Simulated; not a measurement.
**Sn2Ge (model cell, started as antifluorite): following an unstable mode**

Wanted: the energy along a soft mode of Sn2Ge (model cell, started as antifluorite) and the structure at the end.

Method: DFT PBEsol, scalar-relativistic, plane waves, PAW.

The structure was built from a prototype and need not be the compound's stable phase.

### Step 1. Set-up

The structure is cubic, space group Fm-3m (No. 225). The conventional cell has a = 6.854 Å, b = 6.854 Å, c = 6.854 Å, α = 90.00°, β = 90.00°, γ = 90.00°. Nearest to Ge lie 8 Sn at 2.97 Å. Nearest to Sn lie 4 Ge at 2.97 Å. Farther neighbours are not listed.

Structure file:

```cif
data_structure
_symmetry_space_group_name_H-M 'Fm-3m'
_symmetry_Int_Tables_number 225
_cell_length_a 6.8538
_cell_length_b 6.8538
_cell_length_c 6.8538
_cell_angle_alpha 90.000
_cell_angle_beta 90.000
_cell_angle_gamma 90.000
_cell_volume 321.95
loop_
_atom_site_label
_atom_site_type_symbol
_atom_site_symmetry_multiplicity
_atom_site_Wyckoff_symbol
_atom_site_fract_x
_atom_site_fract_y
_atom_site_fract_z
_atom_site_occupancy
Ge1 Ge 4 a 0.00000 0.00000 0.00000 1
Sn1 Sn 8 c 0.25000 0.75000 0.75000 1
```

### Step 2. Response at finite wavevector

The cell comes from relaxations at this level that are not shown. Stability and thermal properties need the whole zone. Linear response on a 4×4×4 q mesh gives force constants as far as a supercell of that size would.

Contents of input.yaml:

```yaml
crystal:
  lattice:
    - [0.0, 3.42688214, 3.42688214]
    - [3.42688214, 0.0, 3.42688214]
    - [3.42688214, 3.42688214, 0.0]
  atoms:
    - { symbol: Ge, position: [0.0, 0.0, 0.0] }
    - { symbol: Sn, position: [0.25, 0.25, 0.25] }
    - { symbol: Sn, position: [0.75, 0.75, 0.75] }
kpoints:
  mp_grid: { grid: [12, 12, 12] }
hamiltonian:
  xc: pbesol
scf:
  occupations: { method: methfessel_paxton, width: 0.2 }
output:
  eigenvalues: true
phonons:
  method: dfpt
  qmesh: [4, 4, 4]
  temperatures: { t_max: 1000, t_step: 50 }
  qpath:
    path:
      - [[0.0, 0.0, 0.0], [0.5, 0.0, 0.5], [0.625, 0.25, 0.625]]
      - [[0.375, 0.375, 0.75], [0.0, 0.0, 0.0], [0.5, 0.5, 0.5], [0.5, 0.25, 0.75], [0.5, 0.0, 0.5]]
    npoints: 10
```

Launch:

```console
$ dft run input.yaml --threads 4 --pin off --max-ram 7168MiB --backend cpu --events-out ev --progress --plain --runs-dir out
```

Numbers of over 12 decimals in the logs are rounded to 6 here.

Output:

```text
Warning: phonons: the dynamical matrix that this run interpolates holds no multipole term above the dipole-dipole one, and a site of this crystal is no centre of inversion, so its interpolated transverse optical and acoustic branches and sound speeds can stay off near Gamma, and the density of states and the thermodynamics with them. What a run solves at a wave vector of phonons.qpoints, Gamma apart, where the deck admits one, is free of this, and under fd what a larger phonons.supercell samples
Engine: dft, aarch64-unknown-linux-gnu
Pseudopotentials: kind: paw
Pseudopotential: Ge, paw, valence charge 14, recommended cutoff 420 eV (normal), Ge.paw
Pseudopotential: Sn, paw, valence charge 14, recommended cutoff 420 eV (normal), Sn.paw
Functional definition: PBEsol
  exchange = pbesol_x
  correlation = pbesol_c
Crystal: 3 atoms, lattice volume = 80.487 Å³
Basis set: ecut = 420 eV, 1591 PW (Γ), exchange–correlation on 72×72×72 points (8 copies of the dense FFT grid, shifted against one another)
Bands: 26, of which v1, the nominal top of the filled ones, is band 21 counted from 1 (20 counted from 0)
Symmetry: 48 space group operations
k-points: 72 of 1728
Non-local potential: Ge, projectors of the file, l = 0: 2, l = 1: 2, l = 2: 3, l = 3: 1
Non-local potential: Sn, projectors of the file, l = 0: 2, l = 1: 2, l = 2: 2, l = 3: 2
PAW form: soft (Blöchl's): semilocal exchange-correlation on the pseudo side does not see the compensation charge
PAW frozen core: Ge, regenerated for the run's functional, and the local potential with it (the file was generated under x = pbe(κ = 0.804, μ = 0.219515), c = pbe(β = 0.066725))
PAW frozen core: Sn, regenerated for the run's functional, and the local potential with it (the file was generated under x = pbe(κ = 0.804, μ = 0.219515), c = pbe(β = 0.066725))
PAW one-centre angular grid: Ge, 590 points (default); XC on 64 Gauss nodes
PAW one-centre angular grid: Sn, 590 points (default); XC on 64 Gauss nodes
Initial density: superposition of atomic densities (neutral atoms: chi_scale 0, normalization atom), corrected by the library's trained network
Initial wavefunctions: pseudopotential atomic-orbital guess
Functional: x = pbesol(κ = 0.804, μ = 0.123457), c = pbesol(β = 0.046)
SCF iter   1: F=—  HF=-16152.591030 eV  |F-HF|=—  |Δ(HF+E_count)|=         —  Δρ=2.03e-3  dr2=1.55e-3  ethr=1.77e-3  ⟨swp⟩=5.7  Hψ=7945  notcnv=0
preconditioner: auto → LDOS  [metal: Δε(μ)=0.042 eV  Ē_g=20.260 eV  σ=0.200 eV  W_gap=0.18  n_scr=14 (ndim 8)  ℏωp=26.8 eV  f_vac=0.028  D(μ)=1.47/eV (n_scr^D=8)  β→1.0]
SCF iter   2: F=—  HF=-16152.588121 eV  |F-HF|=—  |Δ(HF+E_count)|=   2.91e-3  S|Δr|=    0.00e0  Δρ=6.69e-4  dr2=2.96e-4  ethr=3.70e-6  ⟨swp⟩=2.0  Hψ=3979  notcnv=0
SCF iter   3: F=—  HF=-16152.587920 eV  |F-HF|=—  |Δ(HF+E_count)|=   2.01e-4  S|Δr|=    0.00e0  Δρ=2.58e-4  dr2=2.69e-5  ethr=7.04e-7  ⟨swp⟩=2.0  Hψ=3377  notcnv=0
SCF iter   4: F=—  HF=-16152.587902 eV  |F-HF|=—  |Δ(HF+E_count)|=   1.83e-5  S|Δr|=    0.00e0  Δρ=4.49e-5  dr2=1.25e-6  ethr=6.41e-8  ⟨swp⟩=2.0  Hψ=3375  notcnv=0
SCF iter   5: F=—  HF=-16152.587902 eV  |F-HF|=—  |Δ(HF+E_count)|=   8.88e-7  S|Δr|=    0.00e0  Δρ=2.07e-5  dr2=2.29e-7  ethr=2.98e-9  ⟨swp⟩=2.0  Hψ=3378  notcnv=0
SCF iter   6: F=—  HF=-16152.587902 eV  |F-HF|=—  |Δ(HF+E_count)|=   1.57e-7  S|Δr|=    0.00e0  Δρ=2.29e-6  dr2=3.74e-9  ethr=5.46e-10  ⟨swp⟩=2.0  Hψ=3373  notcnv=0
SCF iter   7: F=—  HF=-16152.587902 eV  |F-HF|=—  |Δ(HF+E_count)|=   1.01e-9  S|Δr|=    0.00e0  Δρ=4.36e-7  dr2=1.04e-10  ethr=8.91e-12  ⟨swp⟩=2.0  Hψ=3385  notcnv=0
SCF iter   8: F=-16152.587902 eV  HF=-16152.587902 eV  |F-HF|=7.28e-12  |Δ(HF+E_count)|=  4.73e-11  S|Δr|=    0.00e0  Δρ=6.08e-8  dr2=1.84e-12  ethr=1.00e-12  ⟨swp⟩=7.2  Hψ=8667  notcnv=0
SCF 1 converged in 8 iterations: F = -16152.587902 eV  dr2 = 1.84e-12
  greatest PAW one-centre occupation: 0.998 electrons in one spin orbital (limit 2), on the Ge atom at site 0 (counted from 0), in its partial waves of l = 2
Initial density: read from a saved state, or passed on in memory by an earlier SCF of this step, an earlier step, the calling program or the single point that the run made first
iter 1 solved again at ethr=3.22e-7 eV; its pass at ethr=3.10e-3 eV (dr2=1.35e-4 eV) is discarded
SCF iter   1: F=—  HF=-16152.587901 eV  |F-HF|=—  |Δ(HF+E_count)|=         —  Δρ=1.69e-6  dr2=3.08e-9  ethr=3.22e-7  ⟨swp⟩=2.5  Hψ=12087  notcnv=0
eigensolver tolerance schedule: the retry pair's looser diagonalisation over-reported the residual by 43855.85 of it (diagonalisation noise at an unbounded share of the residual, at the tolerance the schedule requests for it); recorded, not acted on — ethr = c·dr2/N_el stays at c = 1.0e-1
preconditioner: auto → LDOS  [metal: Δε(μ)=0.039 eV  Ē_g=20.300 eV  σ=0.200 eV  W_gap=0.17  n_scr=14 (ndim 8)  ℏωp=26.8 eV  f_vac=0.032  D(μ)=1.47/eV (n_scr^D=8)  β→1.0]
SCF iter   2: F=—  HF=-16152.587902 eV  |F-HF|=—  |Δ(HF+E_count)|=   1.61e-6  S|Δr|=    0.00e0  Δρ=1.97e-6  dr2=3.60e-9  ethr=7.34e-12  ⟨swp⟩=3.9  Hψ=5035  notcnv=0
SCF iter   3: F=—  HF=-16152.587902 eV  |F-HF|=—  |Δ(HF+E_count)|=   1.52e-9  S|Δr|=    0.00e0  Δρ=8.10e-7  dr2=7.45e-10  ethr=7.34e-12  ⟨swp⟩=2.0  Hψ=3365  notcnv=0
SCF iter   4: F=—  HF=-16152.587902 eV  |F-HF|=—  |Δ(HF+E_count)|=  1.04e-10  S|Δr|=    0.00e0  Δρ=6.44e-7  dr2=4.66e-10  ethr=1.77e-12  ⟨swp⟩=1.0  Hψ=1872  notcnv=0
SCF iter   5: F=—  HF=-16152.587902 eV  |F-HF|=—  |Δ(HF+E_count)|=  8.91e-11  S|Δr|=    0.00e0  Δρ=4.89e-7  dr2=2.66e-10  ethr=1.11e-12  ⟨swp⟩=1.0  Hψ=1872  notcnv=0
SCF iter   6: F=—  HF=-16152.587902 eV  |F-HF|=—  |Δ(HF+E_count)|=  8.37e-11  S|Δr|=    0.00e0  Δρ=1.86e-7  dr2=3.85e-11  ethr=1.00e-12  ⟨swp⟩=1.7  Hψ=1939  notcnv=0
SCF iter   7: F=-16152.587902 eV  HF=-16152.587902 eV  |F-HF|=7.28e-12  |Δ(HF+E_count)|=  1.82e-11  S|Δr|=    0.00e0  Δρ=8.48e-8  dr2=7.40e-12  ethr=1.00e-12  ⟨swp⟩=2.0  Hψ=4296  notcnv=0
SCF 2 converged in 7 iterations: F = -16152.587902 eV  dr2 = 7.40e-12
phonons: the bands overlap, so this run is a metal and interpolates without the dipole-dipole term. If the crystal is really an insulator or semiconductor, its LO-TO splitting is missing
NSCF: frozen V_eff on 72 k-points
NSCF: frozen V_eff on 163 k-points
DFPT response loops at q = (0, 0, 0) (fractional): preconditioner auto → Kerker (q_TF=auto, 2.448 Å⁻¹) (partly filled bands, converged f_vac=0.032); β = 1.00, the filter's whole step (`scf.mixing.beta` (0.50) is not read by the response loops under this deck's `scf.mixing.preconditioner`; to damp them name `kerker` or `kerker_dos`, under which they read `scf.mixing.beta`, and type it under 1.00, their step now; both keys bind the ground state too); Broyden in place of MSR1
NSCF: frozen V_eff on 1872 k-points
DFPT response loops at q = (0, 0, 0.25) (fractional): mixed as the last ones told, above
NSCF: frozen V_eff on 952 k-points
DFPT response loops at q = (0, 0, -0.5) (fractional): mixed as the last ones told, above
NSCF: frozen V_eff on 1020 k-points
DFPT response loops at q = (0, 0.25, 0.25) (fractional): mixed as the last ones told, above
NSCF: frozen V_eff on 3456 k-points
DFPT response loops at q = (0, 0.25, -0.5) (fractional): mixed as the last ones told, above
phonons.qmesh, q = [0.0000, 0.2500, -0.5000]: its response loops start from zero, take more passes and end by a threshold: the memory limit or budget leaves too little room for the subspace of the ground state's own states beside the solves, or none could be made (phonons.method)
NSCF: frozen V_eff on 1872 k-points
DFPT response loops at q = (0, 0.25, -0.25) (fractional): mixed as the last ones told, above
NSCF: frozen V_eff on 560 k-points
DFPT response loops at q = (0, -0.5, -0.5) (fractional): mixed as the last ones told, above
NSCF: frozen V_eff on 1020 k-points
DFPT response loops at q = (0.25, -0.5, -0.25) (fractional): mixed as the last ones told, above
SCF converged after 8 iterations
Stability not checked: this state was not tested for a lower state beside it, because cold or Methfessel-Paxton smearing, or corrected tetrahedra, fill the levels in a way that the test cannot read (fill_not_monotonic; see scf.lower_state_search)
Free energy (F): -16152.587902 eV
Harris-Foulkes:  -16152.587902 eV  (|F-HF|=7.28e-12)
Internal energy: -16152.585013 eV  (E = F + TS)
E sigma→0 (E₀):  -16152.587180 eV
Entropy (-TS):   -0.002889 eV (-0.963 meV/atom)
Fermi energy:    9.449384 eV
--- Per-component energies (eV) ---
  E_band       = -335.354648
  E_kinetic    = 483.779111
  E_local      = -4325.778486  (includes V_loc(G=0)·N_el)
  E_nonlocal   = 355.295346
  E_hartree    = 2210.875533
  E_xc         = -834.373075
  E_vxc        = -259.264909  (∫ρ·V_xc dr)
  E_paw        = -10102.644780  (= ΣΔE_a)
  E_vpaw       = -1011.137036  (= ΣTr[D̂ρ^β])
  E_aug_tail   = 0.000206  (compensation charges beyond the density's cutoff)
  E_ewald      = -3941.226483
  E_core_change = 1.487616  (= ΣΔE_core)
  E_smearing   = -0.002889  (= −TS)
  E_closure    = 0.000000  (closes the sum)
  Σ components = -16152.587902   (vs F -16152.587902, Δ=0.00e0)
--- Band table (eV; the first three rows and the last of 72) ---
  k-point 0: bands = [... 17 lower, 5.9924, 8.4272, 8.4272, 8.4272, 8.4790, 8.4790, 8.4790, 13.1125, ... 1 higher]
  k-point 1: bands = [... 17 lower, 5.7316, 8.0325, 8.0372, 8.0372, 8.8906, 8.8906, 9.5893, 12.8913, ... 1 higher]
  k-point 2: bands = [... 17 lower, 5.3710, 7.6878, 7.6878, 8.3545, 9.2565, 9.2565, 10.8394, 12.6302, ... 1 higher]
  k-point 71: bands = [... 17 lower, 1.8239, 4.9349, 8.7983, 8.7983, 9.8445, 11.5054, 14.2008, 14.7089, ... 1 higher]
--- Phonons (Γ-DFPT): 2 representative perturbations + reference (Σ response iterations 6) ---
  ASR residual: 5.833e-5 → 0.000e0 eV/Å²; symmetrization residual: 2.131e-6 eV/Å²
  ASR residual per site (eV/Å²): 7.34e-6 5.83e-5 5.83e-5
  Γ frequencies (cm⁻¹): 0.00 0.00 0.00 84.71 84.71 84.71 127.34 127.34 127.34
--- Phonons (arbitrary-q DFPT): 8 irreducible q on the 4×4×4 mesh ---
  q = [0.0000, 0.0000, 0.0000] (star 1, of the zone-centre solve; hermiticity 1.29e-6, symmetrization 1.47e-11): -0.00 -0.00 0.00 84.71 84.71 84.71 127.34 127.34 127.34
  q = [0.0000, 0.0000, 0.2500] (star 8, 2 solved perturbations on 936 of 1728 k-point pairs; hermiticity 5.44e-6, symmetrization 2.76e-12): 11.70 11.70 51.14 73.97 85.33 85.33 127.09 127.09 131.99
  q = [0.0000, 0.0000, -0.5000] (star 4, 2 solved perturbations on 476 of 1728 k-point pairs; hermiticity 5.47e-6, symmetrization 3.87e-12): 14.28 14.28 49.92 79.04 79.04 84.57 121.28 124.54 124.54
  q = [0.0000, 0.2500, 0.2500] (star 6, 4 solved perturbations in 1608 linear systems a pass and spin channel, the states on 510 of 1728 k-point pairs; hermiticity 7.84e-6, symmetrization 1.47e-12): -11.06 -11.06 64.46 75.48 75.48 82.19 117.70 124.04 124.04
  q = [0.0000, 0.2500, -0.5000] (star 24, 4 solved perturbations in 5328 linear systems a pass and spin channel, the states on 1728 of 1728 k-point pairs; hermiticity 2.89e-5, symmetrization 3.73e-12): -3.56 18.63 49.17 65.60 69.56 85.62 120.73 129.48 132.03
  q = [0.0000, 0.2500, -0.2500] (star 12, 4 solved perturbations in 2892 linear systems a pass and spin channel, the states on 936 of 1728 k-point pairs; hermiticity 1.06e-5, symmetrization 7.76e-12): -12.33 -4.39 56.26 59.30 81.53 83.98 124.94 130.82 133.37
  q = [0.0000, -0.5000, -0.5000] (star 3, 4 solved perturbations in 886 linear systems a pass and spin channel, the states on 280 of 1728 k-point pairs; hermiticity 2.00e-5, symmetrization 3.45e-12): 33.16 33.16 58.46 59.94 59.94 89.57 114.54 123.45 123.45
  q = [0.2500, -0.5000, -0.2500] (star 6, 4 solved perturbations in 1544 linear systems a pass and spin channel, the states on 510 of 1728 k-point pairs; hermiticity 1.44e-5, symmetrization 4.19e-12): -20.30 35.50 35.50 51.77 62.10 92.47 126.95 126.95 133.10
  sum rule: each row above includes the acoustic sum rule's correction from the zone centre's row sums; it moved no ω² by more than (0.37 cm⁻¹)²
  mesh force constants: q→R imaginary residual 5.26e-18; ASR residual 5.833e-5 → 0.000e0 eV/Å²; symmetrization residual 1.332e-15 eV/Å²
  interpolated dispersion: 62 rows × 9 modes
  density of states and harmonic sums: on the 16×16×16 q-mesh, interpolated from the force constants of a 4×4×4 supercell (no non-analytic term)
  largest difference from the sums on the solved wave vectors: F 1.83e-1 eV, S 2.21e-4 and C_V 3.76e-5 eV/K
  zero-point energy: 0.042002 eV/cell   skipped modes (ω ≤ 0): 94, of them read as no rigid motion or as one in doubt: 91 (6.431e-1 modes/cell left out, lowest -20.30 cm⁻¹)   left out of the sums: 7.15e-2 of the cell's modes: C_V's classical limit lies that fraction below 3 k_B per atom; for a crystal, a wire or a layer, F and S can be off by more, and a phonons.interpolated_qmesh denser along its periods is the remedy for the sampling
```

It took 22 min on 4 threads of Arm Neoverse V2, shared host; peak memory 5.4 GiB.

This step gave:

```
volume per atom                                         : 26.83 Å³
gap on the k-mesh                                       : 0 eV
sum-rule residual before enforcement                    : 5.83e-5 eV/Å²
lowest frequency on the path                            : -20.30 cm⁻¹
point group                                             : m-3m
highest frequency on the path or at a solved wavevector : 133.6 cm⁻¹
highest optical mode at the zone centre (no LO-TO term) : 127.3 cm⁻¹
lowest optical zone-centre mode                         : 84.71 cm⁻¹
lowest mode on the q mesh (acoustic modes at Γ apart)   : -20.3 cm⁻¹
```

Frequencies (cm⁻¹) solved at each irreducible wavevector; negative means imaginary. Frequencies by wavevector, by row:

| q in reciprocal lattice units | star | mode 1 | mode 2 | mode 3 | mode 4 | mode 5 | mode 6 | mode 7 | mode 8 | mode 9 |
| --- | --- | --- | --- | --- | --- | --- | --- | --- | --- | --- |
| 0 0 0 | 1 | 0 | 0 | 0 | 84.7 | 84.7 | 84.7 | 127.3 | 127.3 | 127.3 |
| 0 0 0.25 | 8 | 11.7 | 11.7 | 51.1 | 74 | 85.3 | 85.3 | 127.1 | 127.1 | 132 |
| 0 0 -0.5 | 4 | 14.3 | 14.3 | 49.9 | 79 | 79 | 84.6 | 121.3 | 124.5 | 124.5 |
| 0 0.25 0.25 | 6 | -11.1 | -11.1 | 64.5 | 75.5 | 75.5 | 82.2 | 117.7 | 124 | 124 |
| 0 0.25 -0.5 | 24 | -3.6 | 18.6 | 49.2 | 65.6 | 69.6 | 85.6 | 120.7 | 129.5 | 132 |
| 0 0.25 -0.25 | 12 | -12.3 | -4.4 | 56.3 | 59.3 | 81.5 | 84 | 124.9 | 130.8 | 133.4 |
| 0 -0.5 -0.5 | 3 | 33.2 | 33.2 | 58.5 | 59.9 | 59.9 | 89.6 | 114.5 | 123.5 | 123.5 |
| 0.25 -0.5 -0.25 | 6 | -20.3 | 35.5 | 35.5 | 51.8 | 62.1 | 92.5 | 127 | 127 | 133.1 |

Interpolated from a 4×4×4 q mesh. Phonon branches along the path, in cm⁻¹:

```
    point  branch 1  branch 2  branch 3  branch 4  branch 5  branch 6  branch 7  branch 8  branch 9
        Γ         0         0         0        85        85        85       127       127       127
  halfway       -11       -11        64        76        76        82       118       124       124
        X        33        33        58        60        60        90       114       124       124
  halfway        29        30        52        59        62        89       117       126       128
        U        22        26        37        55        68        91       123       130       131
jump to K        22        26        37        55        68        91       123       130       131
  halfway       -11        13        61        68        75        88       126       127       133
        Γ         0         0         0        85        85        85       127       127       127
  halfway        12        12        51        74        85        85       127       127       132
        L        14        14        50        79        79        85       121       124       124
  halfway        -2        16        43        63        72        90       125       129       132
        W       -20        36        36        52        62        92       127       127       133
  halfway        20        30        52        54        63        90       119       128       130
        X        33        33        58        60        60        90       114       124       124
```

The phonon branches as a text plot (rows in cm⁻¹):

```
    130 |**            ************************     ***********
    124 | ************** *************  ********************* ***
    118 |    *****  *****                                    ****
    111 |         **
    105 |
     98 |
     92 |            ********    ***                  ***********
     86 |******   ***        ****   *********** ******
     79 |   ******           *** ***      **   ******
     73 |      ***         **   **          ***    *****
     66 |      * ***    ***     *                    ** *
     60 |           *****    ****                      * ********
     53 |    **        * ******  *          *****       *******
     47 |   *           *         **       *     *****      **
     41 |                *  *                         ***  *
     34 |  *         **   **        *     *              ***   **
     28 |           *  ****              *              *   ***
     21 |         **     ***                           *
     15 | *      *         *    ******  *  *   ********      *
      9 |                   *  *     *   ** ***      *
      2 |*                  *         ***
     -4 | ***   *            **   ****                *
    -11 |    ***             *****                     *    *
    -17 |                                               ****
         Γ           X  U|K            Γ         L        W     X
```

Symmetry leaves 8 wavevectors to solve. The lowest mode among them, the acoustic zeros apart, lies at q = (0.25, -0.5, -0.25) and is imaginary, 20.3i cm⁻¹, so the energy falls along it.

[end of part 1 of 2]

[Logs are printed without paths, hosts, clocks, repeated set-up lines and the standing remarks that a program may print on its own settings, such as how far it seeks lower states.]

[Hosts, paths, dates, database ids (printed as entryN), source tags and the programs' standing remarks are cut or masked in the printed files.]
